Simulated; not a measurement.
System: linear Ni chain, two Ni replaced by Ta, 2 periods apart.

The cell holds 14 atoms: 12 Ni and 2 Ta. Cell: a = 7.500 Å, b = 7.500 Å, c = 32.670 Å, α = 90.0°, β = 90.0°, γ = 90.0°. Regions: held atoms, 8 atoms (8 Ni); free atoms, 6 atoms (4 Ni and 2 Ta). Vacuum lies along a and b. The structure's axis is c.

```xyz
14
Lattice="7.5000 0.0000 0.0000 0.0000 7.5000 0.0000 0.0000 0.0000 32.6697" Properties=species:S:1:pos:R:3
Ni    3.7500    3.7500    0.0000
Ni    3.7500    3.7500    2.2153
Ni    3.7500    3.7500    4.4305
Ni    3.7500    3.7500    6.6458
Ni    3.7500    3.7500    9.0018
Ni    3.7500    3.7500   11.4594
Ta    3.7500    3.7500   13.6864
Ni    3.7500    3.7500   16.7878
Ta    3.7500    3.7500   19.0282
Ni    3.7500    3.7500   21.2423
Ni    3.7500    3.7500   23.8087
Ni    3.7500    3.7500   26.0239
Ni    3.7500    3.7500   28.2392
Ni    3.7500    3.7500   30.4545
```

Computed with an electronic-structure code: DFT RPBE, plane waves, PAW; transmission of a junction in a chain. Settings: cutoff 420 eV, 1×1×4 k-mesh, Fermi-Dirac occupations, smearing width 0.05 eV, collinear spin, defect two Ni replaced by Ta, 2 periods apart, PAW set soft 2, starting moments on Ni and Ta, summing to 8.88 μB. The run is spin-polarised. The program calls the step of the lead's Hamiltonian too large. The largest term of its error estimate for the conductance is 26 %. Spin-orbit coupling is left out.

In doubt: warnings of the run leave room for a lower electronic state, so energies may not be the lowest and differences between runs may mislead.

**Question.** Predict the transmission against energy.

Each channel passes at most one electron wave, so a value between whole numbers means that at least one channel is partly reflected. The transmission at the Fermi level comes to 0.328 (spin up) and 0.954 (spin down).

Table of transmission by energy, zero at the Fermi level:

| energy (eV) | spin up | spin down |
| --- | --- | --- |
| -2.000 | 0.0119 | 0.605 |
| -1.895 | 0.375 | 0.0458 |
| -1.790 | 0.469 | 0.160 |
| -1.720 | 0.590 | 0.0755 |
| -1.685 | 0.537 | 0.0455 |
| -1.615 | 0.408 | 0.0199 |
| -1.510 | 0.201 | 0.00412 |
| -1.405 | 0.114 | 0.0299 |
| -1.300 | 0.187 | 0.0721 |
| -1.195 | 0.417 | 0.0812 |
| -1.090 | 0.746 | 0.832 |
| -0.985 | 0.962 | 0.982 |
| -0.950 | 0.972 | 0.967 |
| -0.915 | 0.961 | 0.957 |
| -0.810 | 0.911 | 0.978 |
| -0.705 | 0.892 | 0.998 |
| -0.600 | 0.900 | 0.967 |
| -0.495 | 0.908 | 0.936 |
| -0.390 | 0.892 | 0.934 |
| -0.285 | 0.919 | 0.950 |
| -0.215 | 0.898 | 0.961 |
| -0.110 | 0.765 | 0.969 |
| -0.005 | 0.353 | 0.955 |
| 0.100 | 0.0660 | 0.939 |
| 0.205 | 0.746 | 0.931 |
| 0.310 | 0.964 | 0.945 |
| 0.415 | 0.978 | 0.982 |
| 0.485 | 0.977 | 0.995 |
| 0.555 | 0.976 | 0.999 |
| 0.590 | 0.976 | 0.999 |
| 0.695 | 0.977 | 0.989 |
| 0.800 | 0.980 | 0.951 |
| 0.905 | 0.985 | 0.718 |
| 1.010 | 0.989 | 0.430 |
| 1.115 | 0.994 | 0.794 |
| 1.185 | 0.996 | 0.636 |
| 1.290 | 0.997 | 0.382 |
| 1.395 | 0.998 | 0.897 |
| 1.500 | 0.998 | 0.940 |
| 1.605 | 0.997 | 0.944 |
| 1.710 | 0.995 | 0.942 |
| 1.815 | 0.994 | 0.940 |
| 1.885 | 0.992 | 0.939 |

Measured cost: 14 min on 4 threads of Arm Neoverse V1, shared host (SCF, transmission and DOS, RPBE, spin-polarised, TaNi6, 14 atoms, k-mesh 1×1×4, cutoff 420 eV).

[Logs are printed without paths, hosts, clocks, repeated set-up lines and the standing remarks that a program may print on its own settings, such as how far it seeks lower states.]

[Hosts, paths, dates, database ids (printed as entryN), source tags and the programs' standing remarks are cut or masked in the printed files.]
